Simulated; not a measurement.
# Re(0001) / 1 × (1 Ru(0001), 1 Re(0001)) / Re(0001): do interface resistances add?, part 2 of 2

Aim: resistance against the number of bilayers, first Re(0001) / 1 × (1 Ru(0001), 1 Re(0001)) / Re(0001).

unnamed code; plane-wave DFT, PBE, PAW files; ballistic transport by layer matching (Landauer), zero bias.

So far. Step 4 (With 4 films, k-mesh 16×16×1, bilayers 4): The conductance of the junction is 9.8e14 S/m², 9.8 % under the 1.1e15 S/m² of the last finished run.

**5. With 6 films, k-mesh 16×16×1, bilayers 6**

The stack now holds 6 films; the k-mesh follows the cell, and the energies span -0.27 to 0.27 eV.

System of this step: Re(0001) / 6 × (1 Ru(0001), 1 Re(0001)) / Re(0001). The cell holds 20 atoms: 14 Re and 6 Ru. Its edges and angles: a = 2.761 Å, b = 2.761 Å, c = 43.546 Å, α = 90.0°, β = 90.0°, γ = 120.0°. It derives from Re and Ru. Regions: lead, 9 atoms (9 Re); films, 11 atoms (6 Ru and 5 Re). The structure is stacked along c, and the current runs across the ab planes.

input.yaml

```yaml
crystal:
  lattice:
    - [2.7608, 0.0, 0.0]
    - [-1.3804, 2.3909229348, 0.0]
    - [0.0, 0.0, 43.5463802063]
  atoms:
    - { symbol: Re, position: [0.3333333333, 0.6666666667, 0.0255945499] }
    - { symbol: Re, position: [0.6666666667, 0.3333333333, 0.0767836496] }
    - { symbol: Re, position: [0.3333333333, 0.6666666667, 0.1279727494] }
    - { symbol: Re, position: [0.6666666667, 0.3333333333, 0.1791618491] }
    - { symbol: Ru, position: [0.3333333333, 0.6666666667, 0.2283691159] }
    - { symbol: Re, position: [0.6666666667, 0.3333333333, 0.2775763828] }
    - { symbol: Ru, position: [0.3333333333, 0.6666666667, 0.3267836496] }
    - { symbol: Re, position: [0.6666666667, 0.3333333333, 0.3759909165] }
    - { symbol: Ru, position: [0.3333333333, 0.6666666667, 0.4251981833] }
    - { symbol: Re, position: [0.6666666667, 0.3333333333, 0.4744054501] }
    - { symbol: Ru, position: [0.3333333333, 0.6666666667, 0.523612717] }
    - { symbol: Re, position: [0.6666666667, 0.3333333333, 0.5728199838] }
    - { symbol: Ru, position: [0.3333333333, 0.6666666667, 0.6220272506] }
    - { symbol: Re, position: [0.6666666667, 0.3333333333, 0.6712345175] }
    - { symbol: Ru, position: [0.3333333333, 0.6666666667, 0.7204417843] }
    - { symbol: Re, position: [0.6666666667, 0.3333333333, 0.7696490511] }
    - { symbol: Re, position: [0.3333333333, 0.6666666667, 0.8208381509] }
    - { symbol: Re, position: [0.6666666667, 0.3333333333, 0.8720272506] }
    - { symbol: Re, position: [0.3333333333, 0.6666666667, 0.9232163504] }
    - { symbol: Re, position: [0.6666666667, 0.3333333333, 0.9744054501] }
kpoints:
  mp_grid: { grid: [16, 16, 1] }
hamiltonian:
  xc: pbe
scf:
  occupations: { method: fermi_dirac, width: 0.1 }
output:
  transmission:
    leads: [[0, 2]]
    kmesh: [30, 30]
    e_range: [-0.27, 0.27]
    de: 0.036
  write_potential: true
  write_density: true
  volumetric_format: npy
```

Started as:

```console
$ dft run input.yaml --threads 4 --pin off --max-ram 8192MiB --backend cpu --events-out ev --progress --plain --runs-dir out
```

Elapsed: 1.7 min, on 4 threads of Intel Xeon 6975P-C (Granite Rapids), shared host; peak memory 2 GiB; 4.9 min of CPU time.

Numbers from this step:

- free energy: -187426.2325 eV
- energy at zero smearing: -187425.9750 eV
- Fermi energy: 23.89 eV
- step of the lead's potential: 16.7 meV
- estimated errors of the lead's conductance: 0, 4.9, 0.2 % (band edges, k-mesh, distance from neutral)
- lead conductance per cell: 1.287 G₀
- conductance of the junction: 8.99e14 S/m²
- junction conductance per cell: 0.7663 G₀
- estimated errors of the junction's conductance: 0.2, 0.2, 5.1, 14.2, 0.1 % (energy step, band edges, k-mesh, leads' steps, distance from neutral)
- area resistance that the stack adds (contact term taken off, spin by spin): 0.4498 fΩ m²

Per spin. Transmission, zone mean against energy, zero at the Fermi level:

| energy (eV) | transmission, zone mean |
| --- | --- |
| -0.270 | 0.741 |
| -0.234 | 0.791 |
| -0.198 | 0.808 |
| -0.162 | 0.783 |
| -0.126 | 0.769 |
| -0.090 | 0.779 |
| -0.054 | 0.783 |
| -0.018 | 0.754 |
| 0.018 | 0.762 |
| 0.054 | 0.769 |
| 0.090 | 0.809 |
| 0.126 | 0.819 |
| 0.162 | 0.798 |
| 0.198 | 0.801 |
| 0.234 | 0.814 |
| 0.270 | 0.840 |

The conductance of the junction is 9.0e14 S/m², 8.2 % under the 9.8e14 S/m² of the last finished run, no more than the error estimates, leads' steps apart, of 4.6 and 5.1 % together. The estimate from the leads' steps, 14 %, is larger still.

**6. With 8 films, k-mesh 16×16×1, bilayers 8**

The stack now holds 8 films; the k-mesh follows the cell, and the energies span -0.27 to 0.27 eV.

System of this step: Re(0001) / 8 × (1 Ru(0001), 1 Re(0001)) / Re(0001). The cell holds 24 atoms: 16 Re and 8 Ru. Its edges and angles: a = 2.761 Å, b = 2.761 Å, c = 52.118 Å, α = 90.0°, β = 90.0°, γ = 120.0°. It derives from Re and Ru. Regions: lead, 9 atoms (9 Re); films, 15 atoms (8 Ru and 7 Re). The structure is stacked along c, and the current runs across the ab planes.

input.yaml

```yaml
crystal:
  lattice:
    - [2.7608, 0.0, 0.0]
    - [-1.3804, 2.3909229348, 0.0]
    - [0.0, 0.0, 52.1175736085]
  atoms:
    - { symbol: Re, position: [0.3333333333, 0.6666666667, 0.021385301] }
    - { symbol: Re, position: [0.6666666667, 0.3333333333, 0.0641559031] }
    - { symbol: Re, position: [0.3333333333, 0.6666666667, 0.1069265051] }
    - { symbol: Re, position: [0.6666666667, 0.3333333333, 0.1496971071] }
    - { symbol: Ru, position: [0.3333333333, 0.6666666667, 0.1908118061] }
    - { symbol: Re, position: [0.6666666667, 0.3333333333, 0.2319265051] }
    - { symbol: Ru, position: [0.3333333333, 0.6666666667, 0.2730412041] }
    - { symbol: Re, position: [0.6666666667, 0.3333333333, 0.3141559031] }
    - { symbol: Ru, position: [0.3333333333, 0.6666666667, 0.355270602] }
    - { symbol: Re, position: [0.6666666667, 0.3333333333, 0.396385301] }
    - { symbol: Ru, position: [0.3333333333, 0.6666666667, 0.4375] }
    - { symbol: Re, position: [0.6666666667, 0.3333333333, 0.478614699] }
    - { symbol: Ru, position: [0.3333333333, 0.6666666667, 0.519729398] }
    - { symbol: Re, position: [0.6666666667, 0.3333333333, 0.5608440969] }
    - { symbol: Ru, position: [0.3333333333, 0.6666666667, 0.6019587959] }
    - { symbol: Re, position: [0.6666666667, 0.3333333333, 0.6430734949] }
    - { symbol: Ru, position: [0.3333333333, 0.6666666667, 0.6841881939] }
    - { symbol: Re, position: [0.6666666667, 0.3333333333, 0.7253028929] }
    - { symbol: Ru, position: [0.3333333333, 0.6666666667, 0.7664175918] }
    - { symbol: Re, position: [0.6666666667, 0.3333333333, 0.8075322908] }
    - { symbol: Re, position: [0.3333333333, 0.6666666667, 0.8503028929] }
    - { symbol: Re, position: [0.6666666667, 0.3333333333, 0.8930734949] }
    - { symbol: Re, position: [0.3333333333, 0.6666666667, 0.9358440969] }
    - { symbol: Re, position: [0.6666666667, 0.3333333333, 0.978614699] }
kpoints:
  mp_grid: { grid: [16, 16, 1] }
hamiltonian:
  xc: pbe
scf:
  occupations: { method: fermi_dirac, width: 0.1 }
output:
  transmission:
    leads: [[0, 2]]
    kmesh: [30, 30]
    e_range: [-0.27, 0.27]
    de: 0.036
  write_potential: true
  write_density: true
  volumetric_format: npy
```

It took 2.2 min on 4 threads; peak memory 2.7 GiB.

Numbers from this step:

| Property | Result |
| --- | --- |
| free energy | -220920.0763 eV |
| energy at zero smearing | -220919.7637 eV |
| Fermi energy | 23.87 eV |
| step of the lead's potential | 16.8 meV |
| estimated errors of the lead's conductance | 0, 4.8, 0.1 % (band edges, k-mesh, distance from neutral) |
| lead conductance per cell | 1.288 G₀ |
| conductance of the junction | 8.77e14 S/m² |
| junction conductance per cell | 0.7469 G₀ |
| estimated errors of the junction's conductance | 1.5, 0.6, 5.9, 15.1, 0 % (energy step, band edges, k-mesh, leads' steps, distance from neutral) |
| area resistance that the stack adds (contact term taken off, spin by spin) | 0.4792 fΩ m² |

Per spin. Transmission, zone mean against energy, zero at the Fermi level:

| energy (eV) | transmission, zone mean |
| --- | --- |
| -0.270 | 0.733 |
| -0.234 | 0.737 |
| -0.198 | 0.769 |
| -0.162 | 0.772 |
| -0.126 | 0.776 |
| -0.090 | 0.744 |
| -0.054 | 0.744 |
| -0.018 | 0.755 |
| 0.018 | 0.761 |
| 0.054 | 0.743 |
| 0.090 | 0.744 |
| 0.126 | 0.793 |
| 0.162 | 0.810 |
| 0.198 | 0.791 |
| 0.234 | 0.802 |
| 0.270 | 0.838 |

The conductance of the junction is 8.8e14 S/m², 2.5 % under the 9.0e14 S/m² of the last finished run, within the error estimates, leads' steps apart, of 5.1 and 5.9 %. The estimate from the leads' steps, 15 %, is larger still.

**7. All levels side by side**

Times are for 4 threads of Intel Xeon 6975P-C (Granite Rapids), shared host. Results by setting:

| no. | bilayers | area resistance that the stack adds (contact term taken off, spin by spin) (fΩ m²) | conductance of the junction (S/m²) | time | memory (GiB) |
| --- | --- | --- | --- | --- | --- |
| 1 | 1 | 0.1778 | 1.19e15 | 99 s | 0.95 |
| 2 | 2 | 0.2611 | 1.09e15 | 54 s | 0.98 |
| 3 | 4 | 0.3600 | 9.79e14 | 76 s | 1.5 |
| 4 | 6 | 0.4498 | 8.99e14 | 1.7 min | 2.0 |
| 5 | 8 | 0.4792 | 8.77e14 | 2.2 min | 2.7 |

**8. Outcome**

| Property | Result |
| --- | --- |
| area resistance, 1 film | 0.178 fΩ m² |
| area resistance, 2 films | 0.261 fΩ m² |
| area resistance, 4 films | 0.360 fΩ m² |
| area resistance, 6 films | 0.450 fΩ m² |
| area resistance, 8 films | 0.479 fΩ m² |

What this shows: The stack adds 0.18 fΩ m² with 1 film and 0.48 fΩ m² with 8. From 2 to 8 films it grows by 84 %. The last film adds 0.015 fΩ m², against 0.18 per film at the start: coherent reflections don't add like series resistors. Atoms sit on ideal sites and aren't relaxed. Spin-orbit coupling is left out, which matters for Re. Ru(0001) is stretched by 2.0 % in plane to fit Re(0001), at its own atomic volume. 1 further run is left out: refused by the program, or repeats without effect or without named leads.

[Logs are printed without paths, hosts, clocks, repeated set-up lines and the standing remarks that a program may print on its own settings, such as how far it seeks lower states.]

[Hosts, paths, dates, database ids (printed as entryN), source tags and the programs' standing remarks are cut or masked in the printed files.]
